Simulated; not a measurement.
## MoSi2N4 bilayer, AA': dipole of the cell against applied field, fitted and tested on a withheld row

System: MoSi2N4 bilayer, AA', 8 N, 4 Si and 2 Mo in the cell. Cell as run: a = 2.866, b = 2.866, c = 34.832 Å, angles 90.0, 90.0, 120.0°, 14 atoms. From the study “MoSi2N4 bilayer (AA') in a perpendicular field”.

Method: plane-wave DFT, LDA, built-in PAW (set soft_1); response to a field along the normal, atoms held; PAW set soft_1. The program's warnings: xc potential rough in thin density. Semilocal functionals give gaps that are too small, and excitons are not included. Spin-orbit coupling is left out, which matters for the bands of elements this heavy. The outer anions sit over the metal atoms, one of several polytypes of such layers and not the lowest for every compound.

The table, with one value held back:

```
applied field (V/Å)  dipole of the cell (e·Å)
              -0.05                   -0.0306
                  0                    0.0000
               0.05                         ?
                0.1                    0.0612
                0.2                    0.1224
                0.3                    0.1837
```

Fit the rows given and predict the dipole of the cell at applied field = 0.05 V/Å.

**Law.** In a weak field the induced dipole is proportional to the field, so the points should lie on a straight line whose intercept is the permanent dipole. In symbols, p = c0 + c1 F, with dipole of the cell in e·Å.

**Fit.** Least squares on 5 rows: the means are 0.11 for F and 0.06734 for the value; the sums about the means are Sxx = 0.082 and Sxy = 0.050203. So c1 = Sxy/Sxx = 0.612232 and c0 = 0.06734 − c1 × 0.11 = -5.4878e-6.

```
applied field (V/Å)  computed       fit  computed − fit
              -0.05   -0.0306  -0.03062         0.00002
                  0    0.0000  -0.00001         0.00001
                0.1    0.0612   0.06122        -0.00002
                0.2    0.1224   0.12244        -0.00004
                0.3    0.1837   0.18366         0.00004
```

The slope, 0.612 e Å²/V, is the response of the cell; times 14.40 eV Å it is a polarisability volume α of 8.82 Å³. Over the cell's area of 7.116 Å², 4πα/A = 15.6 Å, which in a slab model is d (1 − 1/ε).

**Prediction.** At applied field = 0.05 V/Å the law predicts 0.03061 e·Å. The computed value is 0.0306 e·Å, within one unit of its last digit of the prediction. The row lies between fitted rows, so this is an interpolation. The miss is of the size of the rounding of the printed values.

Measured cost of this study's runs, whether or not they are used above (LDA, Si2MoN4, 14 atoms, k-mesh 18×18×1, cutoff 420 eV), all on 4 threads of Arm Neoverse N1, shared host:

| run | runs | wall time |
| --- | --- | --- |
| SCF, bands and DOS | 2 | 1.8 min each |
| SCF and bands | 4 | 64 to 67 s each |

[Logs are printed without paths, hosts, clocks, repeated set-up lines and the standing remarks that a program may print on its own settings, such as how far it seeks lower states.]

[Hosts, paths, dates, database ids (printed as entryN), source tags and the programs' standing remarks are cut or masked in the printed files.]

[Maps of the electrostatic potential energy from the program leave out the sawtooth potential of an applied field or a dipole correction, so their vacuum need not be flat; planar profiles and work functions include it.]
